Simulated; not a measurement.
# Gaps and forces of random alloy of the tetragonal HfO2 with Si on Hf sites line, x = 0.125 (96 atoms) up the ladder of functionals, part 2 of 3

Aim: see how levels and forces of random alloy of the tetragonal HfO2 with Si on Hf sites line, x = 0.125 (96 atoms) change from semilocal to hybrid functionals, and at what cost.

Kohn-Sham DFT, PBE, PAW (set soft_2), plane waves.

The cell: 28 Hf, 64 O and 4 Si. The host structure and its lattice constant were typed by rule, without a check against the phase diagram. Only the Γ point is sampled, in a cell whose shortest periodic width is 10 Å. Spin–orbit coupling is left out.

So far. Step 2 (Plane-wave single point): The r.m.s. force component of 0.78 eV/Å and the pressure of 2.5 GPa set the scale for the differences below.

## 3. Functional HSE06

HSE06 mixes in a quarter of exact exchange at short range, which counters self-interaction, at a higher cost.

This step: Kohn-Sham DFT, HSE06, PAW (set soft_2), plane waves.

File input.yaml:

```yaml
crystal:
  lattice:
    - [10.06521, 0.0, 0.0]
    - [0.0, 10.06521, 0.0]
    - [0.0, 0.0, 10.36848]
  atoms:
    [... the 96 atom lines of step 2 ...]
kpoints:
  mp_grid: { grid: [1, 1, 1] }
hamiltonian:
  xc: hse06
scf:
  occupations: { method: fixed }
output:
  forces: true
  stress: true
  populations: true
  dos:
    method: { smearing: { sigma: 0.08 } }
    de: 0.1
    projected: { site_lists: { Hf: [Hf], O: [O], Si: [Si] } }
  eigenvalues: true
```

The run is started by

```console
dft run input.yaml --threads 4 --pin off --max-ram 8192MiB --backend cpu --events-out ev --progress --plain --runs-dir out
```

Numbers of over 12 decimals in the logs are rounded to 6 here.

The log of the run:

```text
Warning: output.stress: scf.convergence.dr2_threshold = 1e-7 eV (the SCF's general default) is looser than the 1.6e-9 eV advised for a printed stress (1e-10 eV for each atom of the cell: 96, of which 16 are counted). What an SCF threshold leaves in a stress goes as its square root, and in the free energy as the threshold itself, and one threshold admits the most on a small cell: [...]
Warning: output.stress: scf.exx.energy_threshold = 1e-6 eV is looser than the 1.6e-7 eV advised for a stress under a hybrid functional (1e-8 eV for each atom of the cell: 96, of which 16 are counted). Every SCF of the exchange loop can meet its threshold on dr2 while the loop round them stops early: [...]
exact exchange: scf.exx.singularity resolves to wigner_seitz, which cuts the screened interaction at the faces of the exchange supercell's Wigner-Seitz cell, so that each pair interacts once, at the shortest of its separations (the periodic images that this leaves out come, [...]
[...]
davidson cushion auto → on  (no smearing: the cushion is to keep the highest requested band from converging to the state above it; pin scf.eigensolver.cushion to override)
Crystal: 96 atoms, lattice volume = 1050.415 Å³
Basis set: ecut = 420 eV, 20527 PW (Γ), exchange–correlation on 144×144×144 points (8 copies of the dense FFT grid, shifted against one another)
Bands: 677, of which v1, the nominal top of the filled ones, is band 564 counted from 1 (563 counted from 0)
Symmetry: 1 space group operations
[...]
k-points: 1
[...]
SCF iter   1: F=—  HF=-479197.614347 eV  |F-HF|=—  |Δ(HF+E_count)|=         —  Δρ=5.53e-3  dr2=4.73e-1  ethr=1.77e-3  ⟨swp⟩=6.0  Hψ=2814  notcnv=0
[...]
SCF iter   5: F=—  HF=-479197.537644 eV  |F-HF|=—  |Δ(HF+E_count)|=   9.14e-4  Δρ=3.34e-4  dr2=8.38e-4  ethr=8.50e-7  ⟨swp⟩=3.0  Hψ=1657  notcnv=0
SCF iter   6: F=-479197.537723 eV  HF=-479197.537680 eV  |F-HF|=4.33e-5  |Δ(HF+E_count)|=   3.55e-5  Δρ=1.06e-4  dr2=4.86e-5  ethr=7.43e-8  ⟨swp⟩=3.0  Hψ=1736  notcnv=0
SCF 1 stopped early in 6 iterations: F = -479197.537723 eV  dr2 = 4.86e-5
[...]
Exchange kernel: α = 0.2500, screened, ω = 0.2079 Å⁻¹, Wigner–Seitz truncation, v(0) = 913.5401 eV·Å³, q-mesh 1×1×1, nearest image of the exchange supercell L = 10.07 Å, pair-density grid 50×50×54, without the augmentation charges, whose exchange is taken in its separable form (sized by the pseudopotential files, [...]
Frozen-core exchange: fock
SCF iter   1: F=—  HF=-479202.221412 eV  |F-HF|=—  |Δ(HF+E_count)|=         —  Δρ=1.13e-2  dr2=1.49e0  ethr=4.31e-8  ⟨swp⟩=9.0  Hψ=4622  notcnv=0
[...]
SCF iter   7: F=—  HF=-479201.119241 eV  |F-HF|=—  |Δ(HF+E_count)|=   7.69e-3  Δρ=2.56e-4  dr2=7.55e-4  ethr=2.26e-8  ⟨swp⟩=4.0  Hψ=2618  notcnv=0
SCF iter   8: F=-479201.118991 eV  HF=-479201.119005 eV  |F-HF|=1.37e-5  |Δ(HF+E_count)|=   2.37e-4  Δρ=4.00e-5  dr2=2.89e-5  ethr=2.26e-8  ⟨swp⟩=3.0  Hψ=1853  notcnv=0
SCF 2 stopped early in 8 iterations: F = -479201.118991 eV  dr2 = 2.89e-5
  Residual-converged pass: ⟨swp⟩=4.0  Hψ=1969  notcnv=0  max |occ|·‖R‖ = 5.7e-6 eV (tolerance 6.7e-6 eV)  dr2=2.89e-5  dr2_onsite=1.63e-6  max |Δocc| = 0.0e0
[...]
hybrid outer 1: dexx = +6.111e-1 eV, tail = 1.43e-2 eV
[...]
Frozen-core exchange: fock
SCF iter   1: F=—  HF=-479201.091103 eV  |F-HF|=—  |Δ(HF+E_count)|=         —  Δρ=1.26e-4  dr2=1.07e-4  ethr=6.34e-6  ⟨swp⟩=2.0  Hψ=1490  notcnv=0
[...]
SCF iter   8: F=—  HF=-479201.091225 eV  |F-HF|=—  |Δ(HF+E_count)|=   1.05e-7  Δρ=1.50e-6  dr2=3.16e-8  ethr=1.22e-11 (applied; sched 1.00e-12)  ⟨swp⟩=10.0  Hψ=1773  notcnv=0
SCF iter   9: F=-479201.091225 eV  HF=-479201.091225 eV  |F-HF|=8.15e-10  |Δ(HF+E_count)|=   8.03e-9  Δρ=4.11e-7  dr2=1.29e-9  ethr=1.66e-11 (applied; sched 1.00e-12)  ⟨swp⟩=2.0  Hψ=1490  notcnv=0
SCF 3 converged in 9 iterations: F = -479201.091225 eV  dr2 = 1.29e-9
[...]
hybrid outer 2: dexx = +6.307e-5 eV, tail = 1.40e-6 eV, Δε = 9.03e-3 eV (about 2.20e-4 eV left of the loop's levels), ΔF = 1.08e-2 eV/Å (tail 2.06e-3)
[...]
Frozen-core exchange: fock
SCF iter   1: F=—  HF=-479201.091218 eV  |F-HF|=—  |Δ(HF+E_count)|=         —  Δρ=3.75e-6  dr2=1.31e-7  ethr=6.21e-10  ⟨swp⟩=8.0  Hψ=1689  notcnv=0
[...]
SCF iter   2: F=-479201.091218 eV  HF=-479201.091218 eV  |F-HF|=3.49e-9  |Δ(HF+E_count)|=   3.71e-8  Δρ=1.12e-6  dr2=1.07e-8  ethr=1.04e-11  ⟨swp⟩=4.0  Hψ=1916  notcnv=0
SCF 4 converged in 2 iterations: F = -479201.091218 eV  dr2 = 1.07e-8
[...]
the search or the solves at the SCF's close seem to have found levels that the self-consistency loop had missed (the run counts 1). By its estimate they hold under 1e-12 electrons; where the run keeps them, the occupations were computed again with them
hybrid SCF converged: 3 outer / 19 inner (+6 warm-up), last move |dexx| = 3.76e-8 eV, tail = 2.63e-8 eV
Stability not checked: this state was not tested for a lower state beside it, because the functional holds exact exchange (a hybrid, or Hartree-Fock), whose exchange loop this test does not read (fock_operator; see scf.lower_state_search)
Free energy (F): -479201.091218 eV
Frozen-core exchange: fock
[...]
Internal energy: -479201.091218 eV  (E = F + TS)
E sigma→0 (E₀):  -479201.091218 eV
Fermi energy:    13.056511 eV
[...]
Σ components = -479201.091218   (vs F -479201.091218, Δ=0.00e0)
--- Forces (eV/Å), atoms counted from 1 ---
  atom   1  Hf    -0.45192093    -0.24441860     0.53529928
  atom   2  Hf     0.01890310    -0.32251334     0.76518603
  atom   3  O     -0.58432808     0.50420596    -0.13802275
  atom   4  O     -0.25426663    -0.74750198     0.61482613
[...]
atom  96  O     -0.14868909     0.25347885     0.37332154
  max |Σ_I F_I| component: 8.16e-5 eV/Å
--- Stress (GPa, compression-positive) ---
       -4.496752       0.264325       0.363378
        0.264325      -4.386546       0.024866
        0.363378       0.024866      -3.666764
  P = ⅓ Tr σ = -4.1834 GPa (-41.834 kbar)
--- Band table (eV) ---
[...]
--- Löwdin populations: 96 sites ---
  site symbol       q [e]
     0     Hf     24.4105
     1     Hf     24.4258
     2      O      6.7295
[...]
95      O      6.7163
  spilling = 0.003171 (of n_electrons = 1128.000000)
```

Elapsed: 4.1 min, on 4 threads of AMD EPYC 9B45 (Zen 5), shared host; peak memory 5.4 GiB; 15 min of CPU time.

The program notes that the exchange threshold is loose for the stress and the SCF threshold is loose for the stress.

Forces differ from the reference by 95 meV/Å r.m.s., 12 % of their size; the pressure by -6.7 GPa and the gap by +1.4 eV. It took 4.1 min and 25 cycles; the reference's time can't be set against it, since the two runs asked for unlike analyses.

The run gave:

```
free energy                                      : -479201.0912 eV
free energy per atom                             : -4991.6780 eV/atom
SCF cycles                                       : 25
pressure                                         : -4.183 GPa
r.m.s. force component                           : 0.8679 eV/Å
longest force                                    : 3.941 eV/Å
Fermi energy                                     : 13.06 eV
gap (highest filled to lowest empty level) : 3.636 eV
spilling of the projection                       : 0.003171
```

Length of the force by element:

```
element  coordination  atoms  mean length of the force (eV/Å)  spread  least  most
     Hf           all     28                            0.849   0.331  0.345  1.61
      O           all     64                             1.25    1.19  0.093  3.94
     Si           all      4                            0.689   0.236  0.353  1.02
```

Löwdin charges by element (they lack the spilled electrons, 0.037 e an atom on average):

| element | coordination | atoms | mean charge (e) | spread | least | most |
| --- | --- | --- | --- | --- | --- | --- |
| Hf | all | 28 | 1.58 | 0.0082 | 1.57 | 1.60 |
| O | all | 64 | -0.728 | 0.0106 | -0.752 | -0.689 |
| Si | all | 4 | 1.49 | 0.0078 | 1.48 | 1.50 |

Density of states as counts of states in windows of 1 eV (from the Fermi level), total and the larger projections:

| from (eV) | to (eV) | total | O p | Hf d | Hf f |
| --- | --- | --- | --- | --- | --- |
| -14 | -13 | 38.6 | 0.1 | 0.0 | 38.4 |
| -13 | -12 | 353.4 | 0.8 | 0.2 | 351.5 |
| -12 | -8 | 0.0 | 0.0 | 0.0 | 0.0 |
| -8 | -7 | 5.1 | 2.8 | 0.4 | 0.0 |
| -7 | -6 | 3.7 | 2.1 | 0.3 | 0.0 |
| -6 | -5 | 30.8 | 21.6 | 5.8 | 0.1 |
| -5 | -4 | 69.5 | 51.5 | 14.0 | 0.1 |
| -4 | -3 | 63.7 | 50.3 | 8.1 | 0.2 |
| -3 | -2 | 74.8 | 63.8 | 6.9 | 0.2 |
| -2 | -1 | 57.6 | 51.1 | 4.1 | 0.2 |
| -1 | 0 | 77.3 | 71.5 | 3.8 | 0.2 |
| 0 | 1 | 1.4 | 1.3 | 0.0 | 0.0 |
| 1 | 3 | 0.0 | 0.0 | 0.0 | 0.0 |
| 3 | 4 | 4.0 | 1.3 | 0.6 | 0.0 |
| 4 | 5 | 4.0 | 1.5 | 0.5 | 0.0 |

The curve was stored every 0.100 eV, coarse against its broadening of 0.08 eV, so these counts are rough.

With fixed occupations the program's Fermi level is the highest filled level; weight inside the gap is the broadening of levels at its edges.

Between -26 and -14 eV lie 128 more states.

The stored curve holds about 904 of the 1128 electrons; the rest, give or take the few that broadening carries across the Fermi level, lie in deeper levels below its range.

The levels nearest the highest filled one (over half full), pooled over k-points and spins:

```csv
level less the highest filled one (eV),occupation
-0.112,2
-0.0902,2
-0.0694,2
-0.0559,2
-0.0124,2
0,2
3.64,0
3.81,0
4.51,0
4.57,0
6.49,0
6.56,0
```

## 4. Functional r2SCAN (500 eV)

The meta-GGA r2SCAN uses the kinetic energy density as well as the density and its gradient. Besides, the cutoff goes from 420 to 500 eV.

This step: Kohn-Sham DFT, r2SCAN, PAW (set soft_2), plane waves.

input.yaml, as its differences from that of step 3:

```diff
@@ -10,3 +10,3 @@
 hamiltonian:
-  xc: hse06
+  xc: r2scan
 scf:
```

The log of the run:

```text
[...]
Crystal: 96 atoms, lattice volume = 1050.415 Å³
Basis set: ecut = 500 eV, 26605 PW (Γ), exchange–correlation on 300×300×320 points (64 copies of the dense FFT grid, shifted against one another)
Bands: 677, of which v1, the nominal top of the filled ones, is band 564 counted from 1 (563 counted from 0)
Symmetry: 1 space group operations
[...]
k-points: 1
[...]
SCF iter   1: F=—  HF=-479631.490929 eV  |F-HF|=—  |Δ(HF+E_count)|=         —  Δρ=1.22e-2  dr2=1.74e0  dr2_τ=6.46e0  ethr=1.77e-3  ⟨swp⟩=5.0  Hψ=1889  notcnv=0  defer=111
[...]
SCF iter   9: F=—  HF=-479633.141145 eV  |F-HF|=—  |Δ(HF+E_count)|=   6.20e-7  Δρ=5.64e-6  dr2=2.84e-7  dr2_τ=4.58e-8  ethr=2.36e-10  ⟨swp⟩=2.0  Hψ=1125  notcnv=0  defer=109
SCF iter  10: F=-479633.141145 eV  HF=-479633.141145 eV  |F-HF|=4.95e-8  |Δ(HF+E_count)|=   1.80e-8  Δρ=2.44e-6  dr2=5.67e-8  dr2_τ=8.11e-9  ethr=8.87e-12  ⟨swp⟩=12.0  Hψ=3400  notcnv=0
SCF 1 converged in 10 iterations: F = -479633.141145 eV  dr2 = 5.67e-8
[...]
SCF converged after 10 iterations
Free energy (F): -479633.141145 eV
[...]
Internal energy: -479633.141145 eV  (E = F + TS)
E sigma→0 (E₀):  -479633.141145 eV
Fermi energy:    13.753061 eV
[...]
Σ components = -479633.141145   (vs F -479633.141145, Δ=0.00e0)
--- Forces (eV/Å), atoms counted from 1 ---
  atom   1  Hf    -0.44480987    -0.20932712     0.51080838
  atom   2  Hf     0.02453064    -0.32778736     0.76700691
  atom   3  O     -0.57852692     0.49758974    -0.08366012
  atom   4  O     -0.24769806    -0.73362656     0.66162412
[...]
atom  96  O     -0.14077538     0.24247466     0.31876157
  max |Σ_I F_I| component: 1.03e-4 eV/Å
--- Stress (GPa, compression-positive) ---
       -3.992119       0.270369       0.371439
        0.270369      -3.885705       0.027719
        0.371438       0.027719      -2.890013
  P = ⅓ Tr σ = -3.5893 GPa (-35.893 kbar)
--- Band table (eV) ---
[...]
--- Löwdin populations: 96 sites ---
  site symbol       q [e]
     0     Hf     24.4620
     1     Hf     24.4758
     2      O      6.7077
[...]
95      O      6.6952
  spilling = 0.002958 (of n_electrons = 1128.000000)
```

The job ended after 23 s (4 threads; peak memory 3.7 GiB; 86 s of CPU time).

Forces differ from the reference by 65 meV/Å r.m.s., 8.3 % of their size; the pressure by -6.1 GPa and the gap by +0.50 eV. It took 23 s and 10 cycles; the reference's time can't be set against it, since the two runs asked for unlike analyses.

## 5. Functional LDA

LDA has no gradient correction and tends to overbind.

This step: Kohn-Sham DFT, LDA, PAW (set soft_2), plane waves.

input.yaml, as its differences from that of step 4:

```diff
@@ -10,3 +10,3 @@
 hamiltonian:
-  xc: r2scan
+  xc: lda
 scf:
```

The log of the run:

```text
[...]
Crystal: 96 atoms, lattice volume = 1050.415 Å³
Basis set: ecut = 420 eV, 20527 PW (Γ)
Bands: 677, of which v1, the nominal top of the filled ones, is band 564 counted from 1 (563 counted from 0)
Symmetry: 1 space group operations
[...]
k-points: 1
[...]
SCF iter   1: F=—  HF=-471475.890586 eV  |F-HF|=—  |Δ(HF+E_count)|=         —  Δρ=2.05e-2  dr2=4.32e0  ethr=1.77e-3  ⟨swp⟩=5.0  Hψ=1866  notcnv=0  defer=111
[...]
SCF iter   9: F=—  HF=-471474.793913 eV  |F-HF|=—  |Δ(HF+E_count)|=   1.89e-7  Δρ=9.78e-6  dr2=8.68e-7  ethr=2.71e-10  ⟨swp⟩=2.0  Hψ=1020  notcnv=0  defer=109
SCF iter  10: F=-471474.793912 eV  HF=-471474.793912 eV  |F-HF|=8.91e-9  |Δ(HF+E_count)|=   1.06e-7  Δρ=2.17e-6  dr2=5.41e-8  ethr=8.87e-12  ⟨swp⟩=11.0  Hψ=3800  notcnv=0
SCF 1 converged in 10 iterations: F = -471474.793912 eV  dr2 = 5.41e-8
[...]
SCF converged after 10 iterations
Free energy (F): -471474.793912 eV
[...]
Internal energy: -471474.793912 eV  (E = F + TS)
E sigma→0 (E₀):  -471474.793912 eV
Fermi energy:    13.727668 eV
[...]
Σ components = -471474.793912   (vs F -471474.793912, Δ=0.00e0)
--- Forces (eV/Å), atoms counted from 1 ---
  atom   1  Hf    -0.39484387    -0.20896300     0.47635155
  atom   2  Hf     0.01464577    -0.30283612     0.69857931
  atom   3  O     -0.55006414     0.46195447    -0.02207695
  atom   4  O     -0.21305430    -0.66997779     0.64876133
[...]
atom  96  O     -0.14241303     0.21519346     0.24793791
  max |Σ_I F_I| component: 3.11e-5 eV/Å
--- Stress (GPa, compression-positive) ---
      -11.844584       0.250927       0.344838
        0.250927     -11.748183       0.027746
        0.344838       0.027746     -10.579414
  P = ⅓ Tr σ = -11.3907 GPa (-113.907 kbar)
--- Band table (eV) ---
[...]
--- Löwdin populations: 96 sites ---
  site symbol       q [e]
     0     Hf     24.6155
     1     Hf     24.6269
     2      O      6.6322
[...]
95      O      6.6199
  spilling = 0.002919 (of n_electrons = 1128.000000)
```

Elapsed: 11 s, on 4 threads; peak memory 2 GiB.

Forces differ from the reference by 86 meV/Å r.m.s., 11 % of their size; the pressure by -14 GPa and the gap by -0.093 eV.

## 6. Functional PBEsol

PBEsol restores the gradient expansion of exchange for slowly varying densities and usually gives shorter bonds in solids than PBE.

This step: Kohn-Sham DFT, PBEsol, PAW (set soft_2), plane waves.

input.yaml, as its differences from that of step 5:

```diff
@@ -10,3 +10,3 @@
 hamiltonian:
-  xc: lda
+  xc: pbesol
 scf:
```

The log of the run:

```text
[...]
Crystal: 96 atoms, lattice volume = 1050.415 Å³
Basis set: ecut = 420 eV, 20527 PW (Γ), exchange–correlation on 144×144×144 points (8 copies of the dense FFT grid, shifted against one another)
Bands: 677, of which v1, the nominal top of the filled ones, is band 564 counted from 1 (563 counted from 0)
Symmetry: 1 space group operations
[...]
k-points: 1
[...]
SCF iter   1: F=—  HF=-475271.218905 eV  |F-HF|=—  |Δ(HF+E_count)|=         —  Δρ=1.87e-2  dr2=3.29e0  ethr=1.77e-3  ⟨swp⟩=5.0  Hψ=1865  notcnv=0  defer=109
[...]
SCF iter   9: F=—  HF=-475270.384434 eV  |F-HF|=—  |Δ(HF+E_count)|=   5.78e-7  Δρ=9.54e-6  dr2=8.12e-7  ethr=2.36e-10  ⟨swp⟩=2.0  Hψ=1106  notcnv=0  defer=109
SCF iter  10: F=-475270.384434 eV  HF=-475270.384434 eV  |F-HF|=2.88e-8  |Δ(HF+E_count)|=   3.41e-8  Δρ=2.42e-6  dr2=6.92e-8  ethr=8.87e-12  ⟨swp⟩=11.0  Hψ=3821  notcnv=0
SCF 1 converged in 10 iterations: F = -475270.384434 eV  dr2 = 6.92e-8
[...]
SCF converged after 10 iterations
Free energy (F): -475270.384434 eV
[...]
Internal energy: -475270.384434 eV  (E = F + TS)
E sigma→0 (E₀):  -475270.384434 eV
Fermi energy:    13.976597 eV
[...]
Σ components = -475270.384434   (vs F -475270.384434, Δ=0.00e0)
--- Forces (eV/Å), atoms counted from 1 ---
  atom   1  Hf    -0.40723202    -0.19703869     0.49360302
  atom   2  Hf     0.03165124    -0.32466291     0.72834390
  atom   3  O     -0.56589776     0.47868119    -0.09516616
  atom   4  O     -0.23231346    -0.69014951     0.59359141
[...]
atom  96  O     -0.13073560     0.21565328     0.31750016
  max |Σ_I F_I| component: 1.45e-5 eV/Å
--- Stress (GPa, compression-positive) ---
       -5.490706       0.270160       0.373645
        0.270160      -5.389996       0.039022
        0.373645       0.039023      -4.452387
  P = ⅓ Tr σ = -5.1110 GPa (-51.110 kbar)
--- Band table (eV) ---
[...]
--- Löwdin populations: 96 sites ---
  site symbol       q [e]
     0     Hf     24.5907
     1     Hf     24.6028
     2      O      6.6439
[...]
95      O      6.6316
  spilling = 0.002938 (of n_electrons = 1128.000000)
```

It took 12 s on 4 threads; peak memory 2.1 GiB.

Forces differ from the reference by 42 meV/Å r.m.s., 5.3 % of their size; the pressure by -7.6 GPa and the gap by -0.032 eV.

## 7. Cost against change

Differences are against the plane-wave reference (Kohn-Sham DFT, PBE, PAW (set soft_2), plane waves), whose r.m.s. force component is 0.780 eV/Å. Times are for 4 threads of AMD EPYC 9B45 (Zen 5), shared host. The reference's time includes grids, which some other runs skip.

| run | Δ force, r.m.s. (meV/Å) | share of r.m.s. force (%) | Δ pressure (GPa) | Δ gap (eV) | cycles | time | host memory (GiB) |
| --- | --- | --- | --- | --- | --- | --- | --- |
| reference | - | - | - | - | 11 | 14 s | 2.1 |
| functional HSE06 | 95.3 | 12.2 | -6.69 | 1.40 | 25 | 4.1 min | 5.4 |
| functional r2SCAN (500 eV) | 64.8 | 8.30 | -6.10 | 0.499 | 10 | 23 s | 3.7 |
| functional LDA | 85.6 | 11.0 | -13.9 | -0.0931 | 10 | 11 s | 2.0 |
| functional PBEsol | 41.7 | 5.34 | -7.62 | -0.0315 | 10 | 12 s | 2.1 |

(Continued in part 3 of 3.)

[Logs are printed without paths, hosts, clocks, repeated set-up lines and the standing remarks that a program may print on its own settings, such as how far it seeks lower states.]

[Hosts, paths, dates, database ids (printed as entryN), source tags and the programs' standing remarks are cut or masked in the printed files.]
